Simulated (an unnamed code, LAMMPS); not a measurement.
# Liquid K(F,Br) at 930 K (94 atoms): a short ab initio trajectory, part 3 of 3

How do the atoms of liquid K(F,Br) at 930 K (94 atoms) move, and what local order do they keep?

unnamed code; Kohn-Sham DFT, PBE, PAW (set soft_2), plane waves.

The cell: 47 K, 18 F and 29 Br. The network of bonds at the start is that of the classical potential that made the cell. The ion parameters were fitted for water, not for melts. The Brillouin zone is sampled at Γ only, in a cell whose shortest periodic width is 15 Å.

So far, density (g/cm³): step 4 (distances and neighbours late in the run) 2.12.

## Step 5: Single point at the last frame (continued)

The levels nearest the highest filled one (over half full), pooled over k-points and spins:

```
level less the highest filled one (eV)  occupation
                                -0.244           2
                                -0.242           2
                                -0.224           2
                                -0.213           2
                                -0.178           2
                                     0           2
                                  3.34           0
                                  4.07           0
                                  4.25           0
                                  4.33           0
                                  4.41           0
                                  4.49           0
```

Valence density in the ac plane at fractional y = 0.682, with atoms of K and F and Br within 0.2 Å of it. It is the smooth field of the valence electrons, not physical close to the nuclei.

Ten steps, logarithmic in the rise over the least value, from '0' (0.00 × 1e0 e/Å³) to '9' (9.21 × 1e0 e/Å³), each cell a mean:
```
1121100000000000013455432100000000000000000
3444321000000000123555542100000000012210001
4555431000012332113445432100000000245542112
3444321000146775311122210000000000256653112
1222210000257876310000000000000000123321000
1345421000124543100000000000000112211000000
2577642123321100000000000000001233332100000
2456532369963100000000000000001234432100000
0111101368863100000000000000001123321000000
0000000123321000001100000000000001100000000
0000000000000001234332101110000000012210000
0000000000000013455554210001234311256653100
0000000000000013554454210012689732478875200
0000011110000012345443100012588631356653100
0000112211000001122211000001233210011211110
1000111111001245431000001244421000000125664
3100000000002578763100002577752000000147996
2000000000002477753100002466642000000125764
0000000000000134321111100122210000233211111
0000123320000000000111110000000001355421000
0001467753100000000012221000000001233310000
0002578763100000000012221000000000000000000
0001245531000000000001110000000000000000000
0000001000000000001222211000000000000000000
```
Columns run along a (15.2 Å), rows up along c (15.2 Å). Atoms in or near the plane, at fractional coordinates: K at (0.86, 0.47), K at (0.36, 0.29), K at (0.31, 0.82), K at (0.15, 0.11), F at (0.69, 0.45), F at (0.23, 0.66), F at (0.94, 0.30), Br at (0.43, 0.48).

Electrostatic potential energy in the ac plane at fractional y = 0.682, with atoms of K and F and Br within 0.2 Å of it. With pseudopotentials it is smooth inside the atoms' cores, unlike the true potential.

Ten even steps from '0' (-38 eV) to '9' (7 eV), each cell a mean:
```
9999999999999999999632489999999999999999999
8766899999999999998200069999999999988889999
7302699999887778898743589999999998864468999
8766899999862014789999999999999998753257899
9988999999851002789999999999999999887788999
8755689999986557899999999999999999999999999
7410268999999999999999999999999988889999998
8643589961169999999999999999999987789999999
9888899962269999999999999999999999999999999
9999999999999999999999998889999999999999999
9999999999999999987889999889999999988889999
9999999999999999610037999999999999853247899
9999999999999998400017999999721599610005899
9999999999999999854479999999722599853247899
9999999999999999999999999999999999998899999
9999999999999865678999998866689999999998669
9999999999998500037899998510158999999993005
9999999999998510147999998632368899999997569
9999999999999877789999999888889988877889999
9999877789999999999999999999999988754688999
9998620147999999999998888999999998876789999
9998500027899999999998888999999999988899999
9999865578999999999999999999999999999999999
9999998899999999999999999999999999999999999
```
Columns run along a (15.2 Å; values clipped at the 3rd and 97th percentile), rows up along c (15.2 Å). Atoms in or near the plane, at fractional coordinates: K at (0.86, 0.47), K at (0.36, 0.29), K at (0.31, 0.82), K at (0.15, 0.11), F at (0.69, 0.45), F at (0.23, 0.66), F at (0.94, 0.30), Br at (0.43, 0.48).

Mean Löwdin charges: Br -0.68, F -0.80, K +0.79 e (they miss 0.43 % of the electrons, so they add up to more than the cell's charge). The largest share in the top eV of filled states is Br p (77 % of the projected weight), and in the lowest eV of empty states K s (84 % of the projected weight).

Local excerpt of 14 atoms (numbers count through the whole input) about K43, which bears the longest force; x, y, z are measured from there.

```
atom      x      y      z  distance (Å)  bonds  Löwdin charge (e)     Fx     Fy  Fz (eV/Å)
 K43   0.00   0.00   0.00          0.00      4               0.79   0.64  -0.88      -0.61
 F59  -1.04   0.64  -2.49          2.78      4              -0.80   0.06   0.37       0.31
 K42  -0.97   2.78   0.15          2.95      5               0.76   0.19   0.82      -0.18
Br76  -2.85   0.62   0.83          3.03      6              -0.67  -0.65  -0.28       0.75
Br66   0.93   1.51   2.64          3.18      5              -0.69   0.06   0.20      -0.08
 F64   0.78  -2.74  -1.79          3.37      3              -0.79  -0.08  -0.17       0.22
Br84   3.56  -0.40  -0.85          3.69      4              -0.68   0.39   0.09       0.51
 K15  -1.26  -3.81  -0.38          4.03      5               0.78  -0.26  -0.03      -0.30
 F49  -3.26  -2.12  -1.66          4.22      5              -0.79   0.21  -0.13      -0.04
 K34   2.45  -0.31  -3.59          4.35      4               0.76  -0.10  -0.09      -0.05
 K18  -1.54  -1.14  -3.92          4.36      4               0.84  -0.14  -0.71      -0.11
 K44  -4.02   0.38  -1.96          4.49      6               0.80   0.09   0.02      -0.62
Br73   1.52   3.33  -2.69          4.55      6              -0.68  -0.07   0.12       0.26
 K11   2.93  -3.52  -0.31          4.59      4               0.83  -0.19   0.03       0.44
```

The column of bonds counts only the pairs K-Br within 4.13 Å, K-F within 3.23 Å; other neighbours, such as metal atoms beside each other in a compound, aren't counted, and periodic images can show an atom twice.

## Step 6: What came out

| Quantity | Value |
| --- | --- |
| mean temperature, second half | 748.9 K |
| temperature swing, second half | 33.8 K |
| free energy per atom | -1783.7360 eV/atom |
| pressure | -0.1677 GPa |
| r.m.s. force component | 0.3322 eV/Å |
| gap (highest filled to lowest empty level) | 3.336 eV |
| wall time of the 2 DFT runs | 23 min |

In words: Over the second half of 51 fs the temperature averages 749 K with swings of 34 K r.m.s. The mean temperature of 749 K lies well off the 900 K of the input, so the thermostat hasn't yet brought the run to equilibrium. The run spans 0.05 ps, too short for its means to be equilibrium values. Between filled and empty levels lie 3.34 eV (at Γ alone); a semilocal functional tends to put such gaps too low. In a disordered cell it changes from sample to sample and from frame to frame.

**Limits.** The pressure of a single frame lacks the kinetic term, about 0.28 GPa here.

Measured cost of this study's runs, whether or not they are used above (K47Br29F18, 94 atoms), on shared hosts:

| program | run | level | k-mesh | cutoff | hardware | wall time |
| --- | --- | --- | --- | --- | --- | --- |
| unnamed code | dynamics of 51 steps | PBE | 1×1×1 | 420 eV | 4 threads of Arm Neoverse V2 | 22 min |
| unnamed code | SCF and DOS | PBE | 1×1×1 | 420 eV | 4 threads of Arm Neoverse V2 | 61 s |

[Logs are printed without paths, hosts, clocks, repeated set-up lines and the standing remarks that a program may print on its own settings, such as how far it seeks lower states.]

[Hosts, paths, dates, database ids (printed as entryN), source tags and the programs' standing remarks are cut or masked in the printed files.]
